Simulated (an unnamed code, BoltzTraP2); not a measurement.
# Carriers in LuAs (invented, zincblende type), part 3 of 3

Aim: where do the bands of LuAs (invented, zincblende type) have their extrema, how heavy are electrons and holes, and what Seebeck coefficient follows?

unnamed code; DFT LDA, scalar-relativistic, plane waves, PAW.

So far, gap on the ground-state mesh (eV): step 2 (a first look on a coarse mesh) 1.04; step 3 (rough relaxation) 1.47; step 5 (tighter thresholds) 1.47; step 7 (effective masses) 1.47.

## (9) BoltzTraP2 (continued)

Resolved: 1.6 or more steps of the interpolation mesh to the thermal or Fermi wavevector, and some 400 points in the thermal shell; interpolated between the rows of .condtens and .halltens to the stated doping; x, y and z agree. Transport, by row, the first 40 of 48 rows:

| T (K) | doping (cm^-3, + holes) | mu - E_VBM (eV) | S x (uV/K) | sigma/tau x (1/(Ω m s)) | kappa_e/tau x (W/(m K s)) | R_H xyz, B along z (cm³/C) | resolved by the mesh |
| --- | --- | --- | --- | --- | --- | --- | --- |
| 200 | -1.00e21 | 1.581 | -62.6 | 2.30e19 | 1.08e14 | -0.00505 | no |
| 200 | -3.00e20 | 1.512 | -129.7 | 6.48e18 | 2.67e13 | -0.0184 | no |
| 200 | -1.00e20 | 1.477 | -212.5 | 2.03e18 | 7.96e12 | -0.0577 | yes |
| 200 | -3.00e19 | 1.451 | -311.6 | 5.97e17 | 2.28e12 | -0.194 | yes |
| 200 | -1.00e19 | 1.431 | -404.9 | 1.98e17 | 7.48e11 | -0.581 | yes |
| 200 | -1.00e18 | 1.391 | -602.6 | 1.98e16 | 7.41e10 | -5.81 | yes |
| 200 | 1.00e18 | 0.0913 | 668.7 | 1.48e16 | 5.59e10 | 10.5 | yes |
| 200 | 1.00e19 | 0.0514 | 470.9 | 1.48e17 | 5.61e11 | 1.05 | yes |
| 200 | 3.00e19 | 0.0319 | 377.3 | 4.43e17 | 1.69e12 | 0.351 | yes |
| 200 | 1.00e20 | 0.009 | 277.4 | 1.46e18 | 5.66e12 | 0.105 | yes |
| 200 | 3.00e20 | -0.0153 | 193.1 | 4.26e18 | 1.70e13 | 0.0354 | yes |
| 200 | 1.00e21 | -0.052 | 115.5 | 1.33e19 | 5.46e13 | 0.0111 | yes |
| 400 | -1.00e21 | 1.573 | -118.4 | 2.35e19 | 2.06e14 | -0.00484 | yes |
| 400 | -3.00e20 | 1.494 | -202.6 | 6.73e18 | 5.44e13 | -0.0173 | yes |
| 400 | -1.00e20 | 1.445 | -292.4 | 2.19e18 | 1.71e13 | -0.0532 | yes |
| 400 | -3.00e19 | 1.399 | -394.5 | 6.51e17 | 5.02e12 | -0.179 | yes |
| 400 | -1.00e19 | 1.36 | -488.7 | 2.16e17 | 1.66e12 | -0.538 | yes |
| 400 | -1.00e18 | 1.28 | -686.8 | 2.16e16 | 1.65e11 | -5.39 | yes |
| 400 | 1.00e18 | 0.2241 | 772.1 | 1.24e16 | 8.54e10 | 11.5 | yes |
| 400 | 1.00e19 | 0.1446 | 574 | 1.24e17 | 8.58e11 | 1.15 | yes |
| 400 | 3.00e19 | 0.1064 | 479.7 | 3.70e17 | 2.57e12 | 0.384 | yes |
| 400 | 1.00e20 | 0.0638 | 377.2 | 1.23e18 | 8.55e12 | 0.116 | yes |
| 400 | 3.00e20 | 0.023 | 285.9 | 3.62e18 | 2.54e13 | 0.0389 | yes |
| 400 | 1.00e21 | -0.0281 | 192.7 | 1.14e19 | 8.19e13 | 0.012 | yes |
| 600 | -1.00e21 | 1.56 | -158.1 | 2.38e19 | 2.84e14 | -0.00462 | yes |
| 600 | -3.00e20 | 1.466 | -251 | 6.93e18 | 8.05e13 | -0.0163 | yes |
| 600 | -1.00e20 | 1.399 | -342.6 | 2.28e18 | 2.61e13 | -0.0498 | yes |
| 600 | -3.00e19 | 1.334 | -445.3 | 6.82e17 | 7.75e12 | -0.167 | yes |
| 600 | -1.00e19 | 1.276 | -539.7 | 2.27e17 | 2.57e12 | -0.502 | yes |
| 600 | -1.00e18 | 1.157 | -737.9 | 2.27e16 | 2.56e11 | -5.03 | yes |
| 600 | 1.00e18 | 0.3737 | 826.9 | 1.07e16 | 9.67e10 | 12.5 | yes |
| 600 | 1.00e19 | 0.2545 | 628.7 | 1.06e17 | 9.75e11 | 1.25 | yes |
| 600 | 3.00e19 | 0.1975 | 534.2 | 3.19e17 | 2.92e12 | 0.418 | yes |
| 600 | 1.00e20 | 0.1345 | 431 | 1.06e18 | 9.73e12 | 0.126 | yes |
| 600 | 3.00e20 | 0.0756 | 337.9 | 3.14e18 | 2.90e13 | 0.0421 | yes |
| 600 | 1.00e21 | 0.0061 | 238.9 | 1.01e19 | 9.44e13 | 0.0128 | yes |
| 800 | -1.00e21 | 1.54 | -185.7 | 2.40e19 | 3.51e14 | -0.00441 | yes |
| 800 | -3.00e20 | 1.43 | -283.4 | 7.07e18 | 1.02e14 | -0.0154 | yes |
| 800 | -1.00e20 | 1.346 | -376.3 | 2.34e18 | 3.35e13 | -0.047 | yes |
| 800 | -3.00e19 | 1.26 | -479.5 | 7.00e17 | 9.98e12 | -0.157 | yes |

Where its mesh resolves the carriers it lies within 1 µV/K of the own sums, in the mean over directions.

## (10) A request that does not fit

In this try the input is made faulty on purpose, to show what that does.

An input tried on the way.

This step: DFT LDA, scalar-relativistic, plane waves, PAW (unnamed code).

File input.yaml:

```yaml
crystal:
  lattice:
    - [0.0, 3.0971923875, 3.0971923875]
    - [3.0971923875, 0.0, 3.0971923875]
    - [3.0971923875, 3.0971923875, 0.0]
  atoms:
    - { symbol: Lu, position: [0.0, 0.0, 0.0] }
    - { symbol: As, position: [0.75, 0.75, 0.75] }
kpoints:
  mp_grid: { grid: [8, 8, 8] }
hamiltonian:
  xc: lda
scf:
  occupations: { method: fixed }
output:
  forces: true
  stress: true
  eigenvalues: true
phonons:
  method: dfpt
  qmesh: [2, 2, 2]
  carrier_mobility: {}
```

The run is started by

```console
> dft run input.yaml --threads 2 --pin off --max-ram 5120MiB --backend cpu --events-out ev --progress --plain --runs-dir out
```

Numbers of over 12 decimals in the logs are rounded to 6 here.

Output:

```text
Error: invalid value for `phonons.carrier_mobility`: set with method: dfpt — the carriers' mobility is built on the displaced supercells of the finite-displacement method alone, not yet on the responses; remove carrier_mobility or use method: fd, without the keys that are dfpt's alone (method's entry in the input reference names them)
```

The job ended after 0.01 s (2 threads of Arm Neoverse V2, shared host; peak memory 0.31 GiB).

The program refused the input before any cycle.

The program's message: “Error: invalid value for `phonons.carrier_mobility`: set with method: dfpt — the carriers' mobility is built on the displaced supercells of the finite-displacement method alone, not yet on the respons …”

The fault put into the input: carrier mobility asked with linear response; it is built on displaced supercells, so the method must be fd.

## (11) A request that does not fit, k-mesh 8×8×8

In this try the input is made faulty on purpose, to show what that does.

input.yaml, the sections that differ from step 10:

```yaml
scf:
  occupations: { method: fermi_dirac, width: 0.05, conduction_electrons: -0.2 }
# crystal, kpoints, hamiltonian, output: as in step 10
# phonons: removed
```

Output:

```text
Error: invalid value for `scf.occupations.conduction_electrons`: must be finite and ≥ 0.01; got -0.2
```

Wall time 0.01 s (2 threads); peak memory 0.31 GiB.

The input was rejected at the start.

The program's message: “Error: invalid value for `scf.occupations.conduction_electrons`: must be finite and ≥ 0.01; got -0.2”

The fault put into the input: a negative number of excited electrons.

## (12) Results

- gap: 1.466 eV, direct
- valence-band maximum: X
- conduction-band minimum: X
- electron masses (mₑ): 1.65, 1.84, 1.84
- electron valleys: 3
- hole valleys: 3
- hole masses along [100], from the top branch down (mₑ): 1.4, 1.4
- hole masses along [111], from the top branch down (mₑ): 2.34, 0.443
- Seebeck coefficient at 300 K, n-type 1e19 cm⁻³ (x, y, z): -453, -453, -453 µV/K
- Seebeck coefficient at 300 K, p-type 1e19 cm⁻³ (x, y, z): 532, 532, 532 µV/K

LuAs (invented, zincblende type) has a direct gap of 1.47 eV at this level, from X to X, with conductivity masses of 1.8 mₑ (from the curvature) for electrons and 2.1 mₑ (thermal average) for holes. The conduction valley is nearly isotropic. The valence top is 2-fold degenerate, so holes have several branches whose masses depend on direction. At 1e20 cm⁻³ and 300 K the power factor over τ is about equal for electrons and holes. At low doping and high temperature, carriers excited across this gap cut the Seebeck coefficient and raise the Lorenz number. BoltzTraP2 and the finer own interpolation differ by 0 µV/K in the median over 12 shared points, 1 at most. Between 1e17 and 1e18 cm⁻³ the Seebeck coefficient of holes falls by 198 µV/K, the (k/e) ln 10 = 198 µV/K a decade of a non-degenerate gas. Semilocal functionals usually give gaps that are too small, and light masses that are too light along with them. Spin–orbit coupling is left out, which can shift and split bands of the heavier elements. The structure was built on a prototype and is not known to exist; its stability against other structures was not tested.

[Launcher and loader lines and one remark on files are left out of these logs.]

[Logs are printed without paths, hosts, clocks, repeated set-up lines and the standing remarks that a program may print on its own settings, such as how far it seeks lower states.]

[Hosts, paths, dates, database ids (printed as entryN), source tags and the programs' standing remarks are cut or masked in the printed files.]
